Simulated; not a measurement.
# Se (171 atoms): melt and quench, part 5 of 6

What local order forms when Se (171 atoms) is quenched by DFT dynamics?

Kohn-Sham DFT, PBE+D3(BJ), PAW (set soft_2, large core), plane waves.

The cell: 171 Se. Sampling is at Γ alone, for a cell whose shortest periodic width is 17 Å.

So far, density (g/cm³): step 5 (local order late in the run) 4.30; step 8 (distances and neighbours late in the run) 4.30.

## 9. Cell and atoms relaxed

The cell is relaxed with the atoms, since the starting lattice needn't suit this functional.

Input file input.yaml:

```yaml
crystal:
  lattice:
    - [17.3426, 0.0, 0.0]
    - [0.0, 17.3426, 0.0]
    - [0.0, 0.0, 17.3426]
  atoms:
    - { symbol: Se, position: [0.08206, 0.76655, 0.29358] }
    - { symbol: Se, position: [0.00625, 0.61656, 0.1878] }
    - { symbol: Se, position: [0.47244, 0.31576, 0.5802] }
    - { symbol: Se, position: [0.86239, 0.75238, 0.81673] }
    - { symbol: Se, position: [0.46508, 0.63305, 0.21356] }
    - { symbol: Se, position: [0.47139, 0.93924, 0.96937] }
    - { symbol: Se, position: [0.06545, 0.19724, 0.75788] }
    - { symbol: Se, position: [0.8926, 0.83713, 0.71721] }
    - { symbol: Se, position: [0.37302, 0.46918, 0.24481] }
    - { symbol: Se, position: [0.57099, 0.83934, 0.94208] }
    - { symbol: Se, position: [0.94458, 0.79137, 0.92992] }
    - { symbol: Se, position: [0.87219, 0.61063, 0.21659] }
    - { symbol: Se, position: [0.84027, 0.18679, 0.3062] }
    - { symbol: Se, position: [0.75427, 0.08434, 0.33869] }
    - { symbol: Se, position: [0.30841, 0.57709, 0.02208] }
    - { symbol: Se, position: [0.47644, 0.4183, 0.32065] }
    - { symbol: Se, position: [0.82632, 0.15013, 0.96808] }
    - { symbol: Se, position: [0.57316, 0.31101, 0.19459] }
    - { symbol: Se, position: [0.63887, 0.29978, 0.31182] }
    - { symbol: Se, position: [0.97573, 0.34537, 0.07893] }
    - { symbol: Se, position: [0.45724, 0.17861, 0.99024] }
    - { symbol: Se, position: [0.06465, 0.11834, 0.17857] }
    - { symbol: Se, position: [0.12329, 0.82577, 0.56638] }
    - { symbol: Se, position: [0.32834, 0.1068, 0.19004] }
    - { symbol: Se, position: [0.16232, 0.6035, 0.51936] }
    - { symbol: Se, position: [0.73635, 0.36734, 0.53071] }
    - { symbol: Se, position: [0.64726, 0.48469, 0.6972] }
    - { symbol: Se, position: [0.41251, 0.8594, 0.7031] }
    - { symbol: Se, position: [0.16888, 0.85046, 0.3596] }
    - { symbol: Se, position: [0.67817, 0.24208, 0.56825] }
    - { symbol: Se, position: [0.33832, 0.90329, 0.24871] }
    - { symbol: Se, position: [0.7745, 0.09567, 0.528] }
    [... 133 atom lines left out ...]
    - { symbol: Se, position: [0.94379, 0.132, 0.78688] }
    - { symbol: Se, position: [0.16521, 0.07592, 0.63787] }
    - { symbol: Se, position: [0.254, 0.8151, 0.54217] }
    - { symbol: Se, position: [0.13803, 0.64886, 0.98785] }
    - { symbol: Se, position: [0.31935, 0.4373, 0.88656] }
    - { symbol: Se, position: [0.46274, 0.52374, 0.52501] }
kpoints:
  mp_grid: { grid: [1, 1, 1] }
hamiltonian:
  xc: pbe
  pseudopotentials: { kind: paw, core: large }
  dispersion: d3bj
scf:
  occupations: { method: fermi_dirac, width: 0.05 }
output:
  forces: true
relax:
  f_tol: 0.05
  max_steps: 150
  cell: {}
```

Started as:

```sh
> dft run input.yaml --threads 32 --pin off --max-ram 92160MiB --backend cuda --events-out ev --progress --plain --runs-dir out --max-vram 78GiB
```

Numbers of over 12 decimals in the logs are rounded to 6 here.

What it wrote:

```text
[...]
Crystal: 171 atoms, lattice volume = 5216.061 Å³
Basis set: ecut = 420 eV, 101673 PW (Γ), exchange–correlation on 240×240×240 points (8 copies of the dense FFT grid, shifted against one another)
Bands: 684, of which v1, the nominal top of the filled ones, is band 513 counted from 1 (512 counted from 0)
Symmetry: 1 space group operations
[...]
k-points: 1
[...]
SCF iter   1: F=—  HF=-440906.722518 eV  |F-HF|=—  |Δ(HF+E_count)|=         —  Δρ=2.72e-2  dr2=3.39e1  ethr=3.10e-3  ⟨swp⟩=7.0  Hψ=3653  notcnv=0  defer=28
[...]
SCF iter   2: F=—  HF=-440903.882961 eV  |F-HF|=—  |Δ(HF+E_count)|=    2.84e0  Δρ=1.40e-2  dr2=5.44e1  ethr=3.10e-3  ⟨swp⟩=3.0  Hψ=1771  notcnv=0  defer=107
[...]
SCF iter  17: F=-440898.408565 eV  HF=-440898.408565 eV  |F-HF|=5.59e-8  |Δ(HF+E_count)|=   5.27e-8  Δρ=8.44e-7  dr2=8.63e-8  ethr=9.75e-12  ⟨swp⟩=3.0  Hψ=2899  notcnv=0
SCF 1 converged in 17 iterations: F = -440898.408565 eV  dr2 = 8.63e-8
[...]
relax step   1: F+E_penalty+E_count = -440898.40856454 eV  Δ(F+E_penalty+E_count) = +0.000e0 eV  max|allowed force component| = 1.248e0 eV/Å  Δτ_max = 0.0000 Å  P = -0.245 GPa  Ω = 5216.061 Å³  (17 SCF iters, dr2 threshold 1.00e-7 eV, accepted)
[... from here on, the SCF cycles and remarks between the steps are left out ...]
relax step   2: F+E_penalty+E_count = -440902.21202459 eV  Δ(F+E_penalty+E_count) = -3.803e0 eV  max|allowed force component| = 6.042e-1 eV/Å  Δτ_max = 0.1944 Å  P = -0.051 GPa  Ω = 5168.160 Å³  energy of the carried Pulay correction = +4.137e-3 eV  (10 SCF iters, dr2 threshold 1.71e-5 eV, accepted)
relax step   3: F+E_penalty+E_count = -440903.57978591 eV  Δ(F+E_penalty+E_count) = -1.368e0 eV  max|allowed force component| = 4.993e-1 eV/Å  Δτ_max = 0.1921 Å  P = +0.049 GPa  Ω = 5119.527 Å³  energy of the carried Pulay correction = +8.377e-3 eV  (10 SCF iters, dr2 threshold 1.71e-5 eV, accepted)
relax step  19: F+E_penalty+E_count = -440906.55117499 eV  Δ(F+E_penalty+E_count) = -5.880e-2 eV  max|allowed force component| = 2.618e-1 eV/Å  Δτ_max = 0.1939 Å  P = +0.002 GPa  Ω = 4919.983 Å³  energy of the carried Pulay correction = +2.620e-2 eV  (9 SCF iters, dr2 threshold 1.54e-6 eV, accepted)
relax step  35: F+E_penalty+E_count = -440907.57269659 eV  Δ(F+E_penalty+E_count) = -2.937e-2 eV  max|allowed force component| = 1.095e-1 eV/Å  Δτ_max = 0.0528 Å  P = +0.009 GPa  Ω = 4974.590 Å³  energy of the carried Pulay correction = +2.125e-2 eV  (8 SCF iters, dr2 threshold 1.38e-6 eV, accepted)
relax step  51: F+E_penalty+E_count = -440908.13484101 eV  Δ(F+E_penalty+E_count) = -2.368e-2 eV  max|allowed force component| = 1.748e-1 eV/Å  Δτ_max = 0.0581 Å  P = -0.001 GPa  Ω = 4977.712 Å³  energy of the carried Pulay correction = +2.097e-2 eV  (9 SCF iters, dr2 threshold 2.04e-6 eV, accepted)
relax step  67: F+E_penalty+E_count = -440908.62966039 eV  Δ(F+E_penalty+E_count) = -2.183e-2 eV  max|allowed force component| = 7.763e-2 eV/Å  Δτ_max = 0.1003 Å  P = -0.019 GPa  Ω = 4988.526 Å³  energy of the carried Pulay correction = +2.000e-2 eV  (9 SCF iters, dr2 threshold 3.93e-7 eV, accepted)
relax step  83: F+E_penalty+E_count = -440908.97627453 eV  Δ(F+E_penalty+E_count) = -1.623e-2 eV  max|allowed force component| = 1.134e-1 eV/Å  Δτ_max = 0.1429 Å  P = +0.043 GPa  Ω = 4989.713 Å³  energy of the carried Pulay correction = +1.989e-2 eV  (9 SCF iters, dr2 threshold 3.40e-6 eV, accepted)
relax step  90: F+E_penalty+E_count = -440909.09006933 eV  Δ(F+E_penalty+E_count) = -8.097e-3 eV  max|allowed force component| = 6.385e-2 eV/Å  Δτ_max = 0.0735 Å  P = -0.001 GPa  Ω = 5006.652 Å³  energy of the carried Pulay correction = +1.837e-2 eV  (12 SCF iters, accepted)
relax step  91: F+E_penalty+E_count = -440909.09756261 eV  Δ(F+E_penalty+E_count) = -7.493e-3 eV  max|allowed force component| = 7.356e-2 eV/Å  Δτ_max = 0.0829 Å  P = +0.005 GPa  Ω = 5008.609 Å³  energy of the carried Pulay correction = +1.820e-2 eV  (9 SCF iters, dr2 threshold 2.55e-7 eV, accepted)
relax step  92: F+E_penalty+E_count = -440909.10278107 eV  Δ(F+E_penalty+E_count) = -5.218e-3 eV  max|allowed force component| = 5.062e-2 eV/Å  Δτ_max = 0.0799 Å  P = +0.008 GPa  Ω = 5010.095 Å³  energy of the carried Pulay correction = +1.807e-2 eV  (9 SCF iters, dr2 threshold 3.38e-7 eV, accepted)
relax step  93: F+E_penalty+E_count = -440909.10642810 eV  Δ(F+E_penalty+E_count) = -3.647e-3 eV  max|allowed force component| = 3.576e-2 eV/Å  Δτ_max = 0.0294 Å  P = +0.003 GPa  Ω = 5010.774 Å³  energy of the carried Pulay correction = +1.800e-2 eV  (8 SCF iters, dr2 threshold 1.60e-7 eV, accepted)
relax step  94: F+E_penalty+E_count = -440909.10054024 eV  Δ(F+E_penalty+E_count) = +5.888e-3 eV  max|allowed force component| = 3.560e-2 eV/Å  Δτ_max = 0.0000 Å  P = +0.006 GPa  Ω = 5010.774 Å³  stress off target by 1.78e-2 GPa  SCF on the basis re-selected at this cell (its energy is not comparable with the rows above)  (6 SCF iters)
basis re-selected at this cell: Δ(F+E_penalty+E_count) = +5.888e-3 eV, ΔP = +0.002 GPa vs the last step (what re-selecting the basis moved, of the pressure what is left beyond the Pulay correction that the steps carried, after the strain that the cell walked since its last selection, [...]
SCF converged after 6 iterations
Free energy (F): -440909.100540 eV
[...]
Internal energy: -440909.097047 eV  (E = F + TS)
E sigma→0 (E₀):  -440909.098794 eV
Entropy (-TS):   -0.003493 eV (-0.020 meV/atom)
Fermi energy:    4.468833 eV
[...]
--- Forces (eV/Å), atoms counted from 1 ---
[... 171 lines of forces left out ...]
  max |Σ_I F_I| component: 9.92e-7 eV/Å
--- Stress (GPa, compression-positive) ---
        0.012049      -0.000150      -0.009478
       -0.000150       0.008961       0.007005
       -0.009478       0.007005      -0.003868
  P = ⅓ Tr σ = 0.0057 GPa (0.057 kbar)
--- Band table (eV) ---
[... left out ...]
--- Relaxed structure (93 steps of the walk, 91 accepted, 1 SCFs on fresh bases) ---
  F+E_penalty+E_count = -440909.10054024 eV   max|allowed force component| = 3.560e-2 eV/Å   (the final SCF, on the basis selected at the relaxed cell)
  cell:  # Å, volume = 5010.7743 Å³
    - [17.684346, 0.402035, -0.422927]
    - [0.402035, 17.397690, -0.121451]
    - [-0.422927, -0.121451, 16.305762]
  atoms:
[... 171 atom lines left out ...]
```

It took 2.2 min on 1 × NVIDIA GB200 with 32 threads of Arm Neoverse V2, shared host; peak memory 1.8 GiB.

That memory is the host's.

The program notes that the band table was not solved further than the SCF left it.

Relaxation path (22 of 94):

```csv
step,energy less that of the first step (eV),largest force component (eV/Å),pressure (GPa),volume (Å³)
1,0.0000,1.2478,-0.24,5216.06
5,-6.0375,0.3195,-0.02,5039.41
10,-7.0435,0.2683,-0.01,4964.51
14,-7.7184,0.2348,-0.06,4907.41
19,-8.1426,0.2618,0.00,4919.98
23,-8.4305,0.2324,-0.01,4947.16
28,-8.7541,0.3972,-0.01,4964.08
32,-9.0639,0.2877,0.00,4967.41
36,-9.1992,0.1190,-0.01,4977.14
41,-9.4969,0.1870,0.00,4977.39
45,-9.5683,0.1982,0.01,4985.72
50,-9.7026,0.1807,-0.01,4978.38
54,-9.7887,0.1202,0.01,4970.45
59,-9.9790,0.1664,-0.01,4980.77
63,-10.1291,0.1050,0.00,4981.89
67,-10.2211,0.0776,-0.02,4988.53
72,-10.3176,0.0744,-0.01,4994.06
76,-10.3783,0.0797,-0.01,4989.93
81,-10.5041,0.1815,-0.03,4997.23
85,-10.6111,0.1072,-0.02,4996.92
90,-10.6815,0.0638,0.00,5006.65
94*,-10.6920,0.0356,0.01,5010.77
```

Relaxation steps marked * repeat the geometry before them on a plane-wave basis chosen anew for their cell, so energy and pressure can jump there. Other such steps can lie between the rows shown. Relaxation steps 25, 42 were tried and not accepted.

| cell as run | before | after | change |
| --- | --- | --- | --- |
| a (Å) | 17.343 | 17.694 | +2.0 % |
| b (Å) | 17.343 | 17.403 | +0.3 % |
| c (Å) | 17.343 | 16.312 | -5.9 % |
| α (°) | 90.00 | 90.86 | +1.0 % |
| β (°) | 90.00 | 92.86 | +3.2 % |
| γ (°) | 90.00 | 87.37 | -2.9 % |
| volume (Å³/atom) | 30.50 | 29.30 | -3.9 % |

The atoms that moved most (Å, as changes of fractional coordinates times the final cell):

```csv
atom,dx,dy,dz,length
Se59,2.007,0.602,-1.438,2.542
Se84,1.433,-0.407,1.404,2.047
Se69,-0.632,1.401,1.289,2.006
Se144,0.689,1.809,0.432,1.983
Se156,-1.711,0.690,-0.705,1.975
Se143,-1.888,-0.156,0.502,1.960
Se48,1.210,-0.803,1.282,1.937
Se106,-0.253,1.778,0.227,1.811
```

The relaxation changed the energy by -62.5 meV/atom, and atoms moved by 1.0 Å r.m.s., 2.5 Å at most.

## 10. Distances and neighbours after relaxation

Density 4.48 g/cm³, 29.30 Å³ an atom.

Pair distribution function in bins of 0.1 Å:

| r (Å) | total |
| --- | --- |
| 2.15 | 0.00 |
| 2.25 | 0.11 |
| 2.35 | 5.27 |
| 2.45 | 2.43 |
| 2.55 | 0.29 |
| 2.65 | 0.04 |
| 2.75 | 0.04 |
| 2.85 | 0.07 |
| 2.95 | 0.22 |
| 3.05 | 0.44 |
| 3.15 | 0.85 |
| 3.25 | 0.88 |
| 3.35 | 1.07 |
| 3.45 | 0.89 |
| 3.55 | 1.23 |
| 3.65 | 1.57 |
| 3.75 | 2.17 |
| 3.85 | 1.73 |
| 3.95 | 1.17 |
| 4.05 | 1.05 |
| 4.15 | 1.13 |
| 4.25 | 0.88 |
| 4.35 | 0.85 |
| 4.45 | 0.91 |
| 4.55 | 0.80 |
| 4.65 | 0.99 |
| 4.75 | 0.93 |
| 4.85 | 1.00 |
| 4.95 | 0.86 |
| 5.05 | 0.78 |
| 5.15 | 0.86 |
| 5.25 | 0.90 |
| 5.35 | 1.02 |
| 5.45 | 1.20 |
| 5.55 | 1.08 |
| 5.65 | 1.33 |
| 5.75 | 1.05 |
| 5.85 | 1.04 |
| 5.95 | 0.99 |
| 6.05 | 0.88 |
| 6.15 | 0.86 |
| 6.25 | 0.98 |
| 6.35 | 0.91 |
| 6.45 | 0.94 |

Bonds by pair of elements; cutoffs follow the first minimum of g(r), held within bounds set by covalent radii, and pairs that aren't listed don't count as bonded:

| pair A-B | cutoff (Å) | bonds | mean length (Å) | spread (Å) | shortest (Å) | B about A | A about B |
| --- | --- | --- | --- | --- | --- | --- | --- |
| Se-Se | 2.71 | 171 | 2.39 | 0.056 | 2.25 | 2 | 2 |

How many atoms have how many bonded neighbours:

```csv
element,mean,1,2,3
Se,2,2,167,2
```

Bond angles, per cent of each kind in bins of 5°:

| angle (°) | Se-Se-Se |
| --- | --- |
| 70–75 | 0.6 |
| 75–80 | 0.0 |
| 80–85 | 0.0 |
| 85–90 | 2.3 |
| 90–95 | 5.8 |
| 95–100 | 13.9 |
| 100–105 | 39.3 |
| 105–110 | 30.1 |
| 110–115 | 5.8 |
| 115–120 | 2.3 |

Bond angles (no mean is given where the spread exceeds 20°):

```
   angle  count  mean (°)  spread (°)
Se-Se-Se    173       103           6
```

Bond length by coordination (bonds to H left out):

```csv
element,coordination,atoms,mean bond length (Å)
Se,1,2,2.30
Se,2,167,2.39
Se,3,2,2.48
```

The first peak of g(r) lies near 2.4 Å. By these cutoffs 98 % of Se atoms have 2 bonded neighbours. The Se-Se-Se angle averages 103° with a spread of 6°.

[end of part 5 of 6]

[Logs are printed without paths, hosts, clocks, repeated set-up lines and the standing remarks that a program may print on its own settings, such as how far it seeks lower states.]

[Hosts, paths, dates, database ids (printed as entryN), source tags and the programs' standing remarks are cut or masked in the printed files.]
